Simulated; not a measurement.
# Lattice dynamics of CdCl2 (model cell, started as fluorite), part 3 of 3

Task: relax CdCl2 (model cell, started as fluorite), then find its harmonic phonons.

DFT LDA, scalar-relativistic, plane waves, PAW.

So far. Step 4 (Tight relaxation): The forces vanish by symmetry and the pressure is 0.010 GPa, within the tolerances set. The cell now holds 21.53 Å³/atom. Step 5 (Linear response at the zone centre): Before it was imposed, the acoustic sum rule was missed by 9.8e-5 eV/Å² and the charge sum rule by 0.0014 e. Small misses are needed for a sound result but don't prove that mesh and cutoff are converged. The lowest optical mode is real, 105 cm⁻¹. The relaxed cell has a = 6.369 Å (conventional setting).

The structure was built from a prototype and need not be the compound's stable phase.

### 6. The dispersion

Stability and thermal properties need the whole zone. Linear response on a 4×4×4 q mesh gives force constants as far as a supercell of that size would, and the tensors from the zone-centre run are typed in so that the long-range dipole term is interpolated apart.

File input.yaml:

```yaml
crystal:
  lattice:
    - [0.0, 3.184284309, 3.184284309]
    - [3.184284309, 0.0, 3.184284309]
    - [3.184284309, 3.184284309, 0.0]
  atoms:
    - { symbol: Cd, position: [0.0, 0.0, 0.0] }
    - { symbol: Cl, position: [0.25, 0.25, 0.25] }
    - { symbol: Cl, position: [0.75, 0.75, 0.75] }
kpoints:
  mp_grid: { grid: [8, 8, 8] }
hamiltonian:
  xc: lda
scf:
  occupations: { method: fixed }
output:
  eigenvalues: true
phonons:
  method: dfpt
  qmesh: [4, 4, 4]
  temperatures: { t_max: 1000, t_step: 50 }
  qpath:
    path:
      - [[0.0, 0.0, 0.0], [0.5, 0.0, 0.5], [0.625, 0.25, 0.625]]
      - [[0.375, 0.375, 0.75], [0.0, 0.0, 0.0], [0.5, 0.5, 0.5], [0.5, 0.25, 0.75], [0.5, 0.0, 0.5]]
    npoints: 10
  non_analytic_term:
    high_frequency_dielectric_tensor: [[4.591, 0.0, 0.0], [0.0, 4.591, 0.0], [0.0, 0.0, 4.591]]
    born_effective_charges:
      - { species: Cd, tensor: [[2.8007, 0.0, 0.0], [0.0, 2.8007, 0.0], [0.0, 0.0, 2.8007]] }
      - { species: Cl, tensor: [[-1.4004, 0.0, 0.0], [0.0, -1.4004, 0.0], [0.0, 0.0, -1.4004]] }
      - { species: Cl, tensor: [[-1.4004, 0.0, 0.0], [0.0, -1.4004, 0.0], [0.0, 0.0, -1.4004]] }
    source: "zone-centre run at this cell"
```

Launch:

```bash
$ dft run input.yaml --threads 4 --pin off --max-ram 7168MiB --backend cpu --events-out ev --progress --plain --runs-dir out
```

Numbers of over 12 decimals in the logs are rounded to 6 here.

What it wrote:

```text
Warning: phonons: the dynamical matrix that this run interpolates holds no multipole term above the dipole-dipole one, and a site of this crystal is no centre of inversion, so its interpolated transverse optical and acoustic branches and sound speeds can stay off near Gamma, and the density of states and the thermodynamics with them. What a run solves at a wave vector of phonons.qpoints, Gamma apart, where the deck admits one, is free of this, and under fd what a larger phonons.supercell samples
[...]
Crystal: 3 atoms, lattice volume = 64.575 Å³
Basis set: ecut = 420 eV, 1243 PW (Γ), exchange–correlation on 64×64×64 points (8 copies of the dense FFT grid, shifted against one another)
Bands: 21, of which v1, the nominal top of the filled ones, is band 17 counted from 1 (16 counted from 0)
Symmetry: 48 space group operations
k-points: 29 of 512
[...]
SCF iter   1: F=—  HF=-10208.612535 eV  |F-HF|=—  |Δ(HF+E_count)|=         —  Δρ=8.78e-3  dr2=3.98e-2  ethr=1.77e-3  ⟨swp⟩=4.9  Hψ=2273  notcnv=0  defer=44
[...]
SCF iter   8: F=-10208.598939 eV  HF=-10208.598939 eV  |F-HF|=1.82e-12  |Δ(HF+E_count)|=  1.27e-11  Δρ=7.60e-8  dr2=3.53e-12  ethr=1.00e-12  ⟨swp⟩=5.7  Hψ=3484  notcnv=0
SCF 1 converged in 8 iterations: F = -10208.598939 eV  dr2 = 3.53e-12
[...]
NSCF: frozen V_eff on 29 k-points
[...]
DFPT response loops at q = (0, 0, 0) (fractional): preconditioner auto → none (the input reference at scf.mixing.eps_inf says where Resta's filter doesn't serve); β = 0.50; Broyden in place of MSR1
[...]
SCF converged after 8 iterations
Free energy (F): -10208.598939 eV
[...]
Internal energy: -10208.598939 eV  (E = F + TS)
E sigma→0 (E₀):  -10208.598939 eV
Fermi energy:    6.325396 eV
[...]
--- Band table (eV; the first three rows and the last of 29) ---
  k-point 0: bands = [... 13 lower, 4.2877, 5.2593, 5.2593, 5.2593, 7.7688, 11.7337, 11.7337, 11.7337]
  k-point 1: bands = [... 13 lower, 4.2244, 4.8976, 5.1859, 5.1859, 8.4195, 11.8277, 12.0001, 12.0001]
  k-point 2: bands = [... 13 lower, 4.0697, 4.3654, 5.0205, 5.0205, 9.4408, 12.3665, 12.7325, 12.7325]
  k-point 28: bands = [... 13 lower, 4.0916, 4.0916, 6.0288, 6.3254, 9.8762, 13.3646, 14.4330, 14.4330]
--- Phonons (Γ-DFPT): 2 representative perturbations + reference (Σ response iterations 6) ---
  ASR residual: 1.108e-4 → 0.000e0 eV/Å²; symmetrization residual: 1.363e-5 eV/Å²
  ASR residual per site (eV/Å²): 1.11e-4 2.65e-5 2.65e-5
  Γ frequencies (cm⁻¹): 0.00 0.00 0.00 105.06 105.06 105.06 207.20 207.20 207.20
--- Phonons (arbitrary-q DFPT): 8 irreducible q on the 4×4×4 mesh ---
  q = [0.0000, 0.0000, 0.0000] (star 1, of the zone-centre solve; hermiticity 8.42e-6, symmetrization 2.43e-12): 0.00 0.00 0.00 105.06 105.06 105.06 207.20 207.20 207.20
  q = [0.0000, 0.0000, 0.2500] (star 8, 2 solved perturbations on 288 of 512 k-point pairs; hermiticity 3.62e-6, symmetrization 3.80e-12): 44.88 44.88 68.04 126.49 126.49 186.86 199.39 199.39 210.33
[...]
q = [0.0000, 0.2500, 0.2500] (star 6, 4 solved perturbations in 528 linear systems a pass and spin channel, the states on 164 of 512 k-point pairs; hermiticity 3.45e-6, symmetrization 7.80e-13): -50.86 -50.86 73.16 73.16 110.68 121.15 227.09 227.09 230.50
[...]
sum rule: each row above includes the acoustic sum rule's correction from the zone centre's row sums; it moved no ω² by more than (0.52 cm⁻¹)²
  mesh force constants: q→R imaginary residual 1.08e-17; ASR residual 1.108e-4 → 0.000e0 eV/Å²; symmetrization residual 3.109e-15 eV/Å²
  interpolated dispersion: 63 rows × 9 modes
  density of states and harmonic sums: on the 20×20×20 q-mesh, interpolated from the force constants of a 4×4×4 supercell (with the dipole–dipole term of supplied tensors)
  largest difference from the sums on the solved wave vectors: F 2.18e-2 eV, S 3.11e-5 and C_V 9.59e-6 eV/K
  zero-point energy: 0.068705 eV/cell   skipped modes (ω ≤ 0): 320, of them read as no rigid motion or as one in doubt: 317 (1.232e0 modes/cell left out, lowest -149.42 cm⁻¹)   left out of the sums: 1.37e-1 of the cell's modes: C_V's classical limit lies that fraction below 3 k_B per atom; for a crystal, a wire or a layer, F and S can be off by more, and a phonons.interpolated_qmesh denser along its periods is the remedy for the sampling
```

Elapsed: 1.7 min, on 4 threads of Intel Xeon Platinum 8488C (Sapphire Rapids), shared host; peak memory 1.7 GiB.

This step gave:

```yaml
sum_rule_residual_before_enforcement: 1.11e-4 eV/Å²
lowest_frequency_on_the_path: -149.4 cm⁻¹
highest_frequency_on_the_path_or_at_a_solved_wavevector: 265.0 cm⁻¹
lowest_mode_on_the_q_mesh_acoustic_modes_at_gamma_apart: -149.4 cm⁻¹
```

Frequencies (cm⁻¹) solved at each irreducible wavevector; negative means imaginary. Frequencies by wavevector, by row:

| q in reciprocal lattice units | star | mode 1 | mode 2 | mode 3 | mode 4 | mode 5 | mode 6 | mode 7 | mode 8 | mode 9 |
| --- | --- | --- | --- | --- | --- | --- | --- | --- | --- | --- |
| 0 0 0 | 1 | 0 | 0 | 0 | 105.1 | 105.1 | 105.1 | 207.2 | 207.2 | 207.2 |
| 0 0 0.25 | 8 | 44.9 | 44.9 | 68 | 126.5 | 126.5 | 186.9 | 199.4 | 199.4 | 210.3 |
| 0 0 -0.5 | 4 | 52.2 | 52.2 | 99.6 | 162.9 | 162.9 | 179.1 | 179.1 | 182.1 | 200.7 |
| 0 0.25 0.25 | 6 | -50.9 | -50.9 | 73.2 | 73.2 | 110.7 | 121.2 | 227.1 | 227.1 | 230.5 |
| 0 0.25 -0.5 | 24 | -74.7 | 38 | 62.2 | 68.7 | 79.7 | 117.3 | 225.1 | 226.9 | 247.7 |
| 0 0.25 -0.25 | 12 | -88.5 | 52.6 | 76.3 | 93.8 | 143.8 | 159.4 | 191.4 | 207 | 244.2 |
| 0 -0.5 -0.5 | 3 | -149.4 | -94.6 | -94.6 | 49.7 | 49.7 | 132 | 242.1 | 242.1 | 265 |
| 0.25 -0.5 -0.25 | 6 | -126.9 | -119.4 | 50.4 | 91.5 | 91.5 | 173.6 | 173.6 | 253.2 | 257.1 |

Interpolated from a 4×4×4 q mesh, with the LO-TO term (at Γ the limit along the path; where Γ stands inside the path, tables give the limit on arrival). Phonon branches along the path, in cm⁻¹:

```
    point  branch 1  branch 2  branch 3  branch 4  branch 5  branch 6  branch 7  branch 8  branch 9
        Γ         0         0         0       105       105       202       207       207       207
  halfway       -51       -51        73        73       111       121       227       227       230
        X      -149       -95       -95        50        50       132       242       242       265
  halfway      -146       -79       -72        50        57       126       239       239       264
        U      -134        29        50        61        72       113       229       231       260
jump to K      -134        29        50        61        72       113       229       231       260
  halfway       -56        54        74        88       163       173       182       200       234
        Γ         0         0         0       105       105       202       207       207       207
  halfway        45        45        68       126       126       187       199       199       210
        L        52        52       100       163       163       179       179       182       201
  halfway       -45        38        51        74       101       176       178       234       241
        W      -127      -119        50        92        92       174       174       253       257
  halfway      -142      -102        50        63        63       121       225       246       263
        X      -149       -95       -95        50        50       132       242       242       265
```

The phonon branches as a text plot (rows in cm⁻¹):

```
    256 |        ************                           *********
    239 |       ***********  ****                    ****    ****
    222 |   ****          ***    ****              ***       *
    205 |***                ************************        *
    187 |  *                   *****      ***********      *
    170 |   *                  **                **********
    153 |    **              *** *            *** *        *
    135 |         *****     ***   **         *     *           **
    118 |      ***     ******       *     ***       *       ***
    101 |*** **              ***    ******     ***** ****  **
     84 |   ***            **** ****         **     ** ***** *
     66 |      ***      ***    ** **        *       ***     ***
     49 |  *      *******************     ***********************
     32 | *               *         *    ***          *
     15 |                            *  **
     -3 |**                          ***
    -20 |  **                       *                         *
    -37 |    **         **       ***                  *
    -54 |      *        *       *                      *
    -72 |       **     *       *
    -89 |         *****      **                        **      **
   -106 |                   *                           *   ***
   -124 |         **       *                             ***
   -141 |           *******                                 *****
         Γ           X  U|K            Γ         L        W     X
```

Tetrahedra on a 20×20×20 mesh, mean over bins of 5 cm-1. Interpolated from a 4×4×4 q mesh. Table of phonon density of states by wavenumber; read off at these points:

| wavenumber (cm⁻¹) | phonon density of states (1/cm⁻¹/cell) |
| --- | --- |
| -148 | 0.00124 |
| -132 | 0.00591 |
| -118 | 0.00743 |
| -102 | 0.00983 |
| -92 | 0.0136 |
| -78 | 0.0115 |
| -62 | 0.0099 |
| -48 | 0.00808 |
| -32 | 0.00747 |
| -18 | 0.00644 |
| -2 | 0.00591 |
| 8 | 0.00606 |
| 22 | 0.00705 |
| 38 | 0.0130 |
| 52 | 0.103 |
| 68 | 0.0325 |
| 72 | 0.0609 |
| 82 | 0.0373 |
| 98 | 0.0561 |
| 112 | 0.0162 |
| 122 | 0.0399 |
| 138 | 0.0176 |
| 152 | 0.0180 |
| 168 | 0.0220 |
| 182 | 0.0250 |
| 198 | 0.0312 |
| 212 | 0.0415 |
| 222 | 0.0456 |
| 238 | 0.0514 |
| 252 | 0.0274 |
| 268 | 6.0e-5 |

The partial phonon density of states has structure finer than the step of the table below, so its rows give means over 10 cm⁻¹, whole bins alone (the curve runs from -158 to 283 cm⁻¹). Peaks (cm⁻¹: height): Cd 49.7: 0.0833, 71.9: 0.0439, 96.9: 0.0394, 121.8: 0.0197; Cl -91.8: 0.0159, 235.5: 0.0503.

Phonopy on the run's constants, 15x15x15 mesh, Gaussian sigma 3.2 cm-1. Interpolated from a 4×4×4 q mesh. Partial phonon density of states against wavenumber; means over each step; values in 1/cm⁻¹/cell:

```
wavenumber (cm⁻¹)       Cd       Cl
             -150        0  0.00111
             -140        0  0.00425
             -130   4.2e-6  0.00659
             -120   1.6e-5  0.00768
             -110   3.4e-5  0.00904
             -100   7.1e-5   0.0107
              -90   1.5e-4   0.0134
              -80   2.8e-4   0.0117
              -70   4.5e-4   0.0115
              -60   9.5e-4   0.0108
              -50   9.4e-4  0.00616
              -40  0.00183  0.00664
              -30  0.00223  0.00479
              -20  0.00208  0.00386
              -10  0.00126  0.00155
                0  0.00102  0.00194
               10   8.7e-4  0.00120
               20  0.00292  0.00425
               30  0.00456  0.00506
               40   0.0140  0.00660
               50   0.0658  0.00612
               60   0.0294  0.00495
               70   0.0381  0.00913
               80   0.0318   0.0122
               90   0.0257   0.0126
              100   0.0312   0.0120
              110  0.00986   0.0116
              120   0.0170   0.0155
              130  0.00738   0.0142
              140  0.00146   0.0177
              150   6.9e-4   0.0153
              160   3.8e-4   0.0171
              170   3.0e-4   0.0176
              180   3.3e-4   0.0206
              190   7.7e-4   0.0243
              200  0.00173   0.0319
              210  0.00137   0.0399
              220  0.00112   0.0429
              230   9.2e-4   0.0469
              240   7.2e-4   0.0473
              250   3.3e-4   0.0325
              260   7.3e-5   0.0171
              270   3.6e-6  0.00183
```

Symmetry leaves 8 wavevectors to solve. The lowest mode among them, the acoustic zeros apart, lies at q = (0, -0.5, -0.5) and is imaginary, 149.4i cm⁻¹, so the energy falls along it.

### 7. Isotope substitution, element Cd, natural mass 112.414 amu

An isotope changes the mass and not the force constants, so no new electronic calculation is needed; the shifts show which modes move this element.

The same force constants with the mass of Cd changed from 112.414 to 115.905 u (phonopy, no LO-TO term). Both lists are sorted by frequency; levels can cross, so a row need not hold one and the same mode. Modes under 3 cm⁻¹ are left out. Isotope shifts, by row:

| q | rank | natural mass (cm⁻¹) | changed mass (cm⁻¹) |
| --- | --- | --- | --- |
| 0 0 0 | 4 | 105.1 | 104.5 |
| 0 0 0 | 5 | 105.1 | 104.5 |
| 0 0 0 | 6 | 105.1 | 104.5 |
| 0 0 0 | 7 | 207.2 | 207.2 |
| 0 0 0 | 8 | 207.2 | 207.2 |
| 0 0 0 | 9 | 207.2 | 207.2 |
| 0 0 0.25 | 1 | 44.88 | 44.28 |
| 0 0 0.25 | 2 | 44.88 | 44.28 |
| 0 0 0.25 | 3 | 68.04 | 67.28 |
| 0 0 0.25 | 4 | 126.5 | 126.2 |
| 0 0 0.25 | 5 | 126.5 | 126.2 |
| 0 0 0.25 | 6 | 186.9 | 186.3 |
| 0 0 0.25 | 7 | 199.4 | 199.4 |
| 0 0 0.25 | 8 | 199.4 | 199.4 |
| 0 0 0.25 | 9 | 210.3 | 210.1 |
| 0 0 -0.5 | 1 | 52.22 | 51.45 |
| 0 0 -0.5 | 2 | 52.22 | 51.45 |
| 0 0 -0.5 | 3 | 99.61 | 98.15 |
| 0 0 -0.5 | 4 | 162.9 | 162.9 |
| 0 0 -0.5 | 5 | 162.9 | 162.9 |
| 0 0 -0.5 | 6 | 179.1 | 179 |
| 0 0 -0.5 | 7 | 179.1 | 179 |
| 0 0 -0.5 | 8 | 182.1 | 182 |
| 0 0 -0.5 | 9 | 200.7 | 200.7 |
| 0 0.25 0.25 | 1 | -50.86 | -50.66 |
| 0 0.25 0.25 | 2 | -50.86 | -50.66 |
| 0 0.25 0.25 | 3 | 73.16 | 72.35 |
| 0 0.25 0.25 | 4 | 73.16 | 72.35 |
| 0 0.25 0.25 | 5 | 110.7 | 109.2 |
| 0 0.25 0.25 | 6 | 121.2 | 121.2 |
| 0 0.25 0.25 | 7 | 227.1 | 227.1 |
| 0 0.25 0.25 | 8 | 227.1 | 227.1 |
| 0 0.25 0.25 | 9 | 230.5 | 230.1 |

A mode of this element alone would shift by -1.52 %. The highest zone-centre frequency without the field goes from 207.2 to 207.2 cm⁻¹ (+0.0 %). The product of the frequency ratios over all optical modes at Γ is 0.983; the product rule, (m/m′)^(3k/2) (M′/M)^(3/2) with k = 1 such atoms and M the mass of the cell, gives 0.983.

### 8. Isotope substitution, element Cl, natural mass 35.45 amu

The same for Cl, from 35.45 to 36.97 u.

The same force constants with the mass of Cl changed from 35.450 to 36.966 u (phonopy, no LO-TO term). Both lists are sorted by frequency; levels can cross, so a row need not hold one and the same mode. Modes under 3 cm⁻¹ are left out. Isotope shifts, by row:

| q | rank | natural mass (cm⁻¹) | changed mass (cm⁻¹) |
| --- | --- | --- | --- |
| 0 0 0 | 4 | 105.1 | 103.7 |
| 0 0 0 | 5 | 105.1 | 103.7 |
| 0 0 0 | 6 | 105.1 | 103.7 |
| 0 0 0 | 7 | 207.2 | 202.9 |
| 0 0 0 | 8 | 207.2 | 202.9 |
| 0 0 0 | 9 | 207.2 | 202.9 |
| 0 0 0.25 | 1 | 44.88 | 44.75 |
| 0 0 0.25 | 2 | 44.88 | 44.75 |
| 0 0 0.25 | 3 | 68.04 | 67.66 |
| 0 0 0.25 | 4 | 126.5 | 124.2 |
| 0 0 0.25 | 5 | 126.5 | 124.2 |
| 0 0 0.25 | 6 | 186.9 | 183.7 |
| 0 0 0.25 | 7 | 199.4 | 195.3 |
| 0 0 0.25 | 8 | 199.4 | 195.3 |
| 0 0 0.25 | 9 | 210.3 | 206.3 |
| 0 0 -0.5 | 1 | 52.22 | 52.19 |
| 0 0 -0.5 | 2 | 52.22 | 52.19 |
| 0 0 -0.5 | 3 | 99.61 | 99.54 |
| 0 0 -0.5 | 4 | 162.9 | 159.5 |
| 0 0 -0.5 | 5 | 162.9 | 159.5 |
| 0 0 -0.5 | 6 | 179.1 | 175.5 |
| 0 0 -0.5 | 7 | 179.1 | 175.5 |
| 0 0 -0.5 | 8 | 182.1 | 178.4 |
| 0 0 -0.5 | 9 | 200.7 | 196.5 |
| 0 0.25 0.25 | 1 | -50.86 | -50.07 |
| 0 0.25 0.25 | 2 | -50.86 | -50.07 |
| 0 0.25 0.25 | 3 | 73.16 | 72.76 |
| 0 0.25 0.25 | 4 | 73.16 | 72.76 |
| 0 0.25 0.25 | 5 | 110.7 | 110.4 |
| 0 0.25 0.25 | 6 | 121.2 | 118.6 |
| 0 0.25 0.25 | 7 | 227.1 | 222.4 |
| 0 0.25 0.25 | 8 | 227.1 | 222.4 |
| 0 0.25 0.25 | 9 | 230.5 | 226.3 |

A mode of this element alone would shift by -2.07 %. The highest zone-centre frequency without the field goes from 207.2 to 202.9 cm⁻¹ (-2.1 %). The product of the frequency ratios over all optical modes at Γ is 0.904; the product rule, (m/m′)^(3k/2) (M′/M)^(3/2) with k = 2 such atoms and M the mass of the cell, gives 0.904.

### 9. What came out

| Property | Result |
| --- | --- |
| space group after relaxation (within 0.01 Å) | Fm-3m |
| volume per atom | 21.5 Å³ |
| gap on the k-mesh | 1.44 eV |
| highest optical mode at the zone centre (no LO-TO term) | 207 cm⁻¹ |
| top of the zone-centre spectrum with the field | 207 cm⁻¹ |
| lowest optical zone-centre mode | 105 cm⁻¹ |
| mean high-frequency dielectric constant | 4.59 |
| mean static dielectric constant | 17.0 |
| largest Born charge (third of the trace) | 2.80 e |
| lowest mode on the q mesh (acoustic modes at Γ apart) | -149 cm⁻¹ |
| highest frequency on the path or at a solved wavevector | 265 cm⁻¹ |
| imaginary modes on the 4×4×4 q mesh | yes |

Modes are clearly imaginary (beyond 10i cm⁻¹) at 5 of the 8 irreducible wavevectors, most at q = (0, -0.5, -0.5) (149.4i cm⁻¹), so this structure is not a minimum of the energy. Without the field, the optical modes at Γ span 105 to 207 cm⁻¹. The highest mode in this list at Γ, 207.2 cm⁻¹, is mostly motion of Cl (100 % of the kinetic energy). The macroscopic field leaves the top of the zone-centre spectrum where it is. Lattice motion raises the mean dielectric constant from 4.591 to 17.05. The strongest infrared line is at 105 cm⁻¹. Averaged over orientations, the strongest Raman line at 532 nm and 300 K is at 207 cm⁻¹. The tensors are the static, non-resonant ones, while 532 nm light (2.33 eV) lies above the computed gap. The program warns that the interpolation holds no quadrupole term, so branches close to Γ can be off in this crystal. The starting cell was built on a prototype and not taken from a measurement, so the phase need not exist. These are harmonic frequencies at zero temperature: anharmonic shifts, linewidths and thermal expansion are left out.

[Logs are printed without paths, hosts, clocks, repeated set-up lines and the standing remarks that a program may print on its own settings, such as how far it seeks lower states.]

[Hosts, paths, dates, database ids (printed as entryN), source tags and the programs' standing remarks are cut or masked in the printed files.]
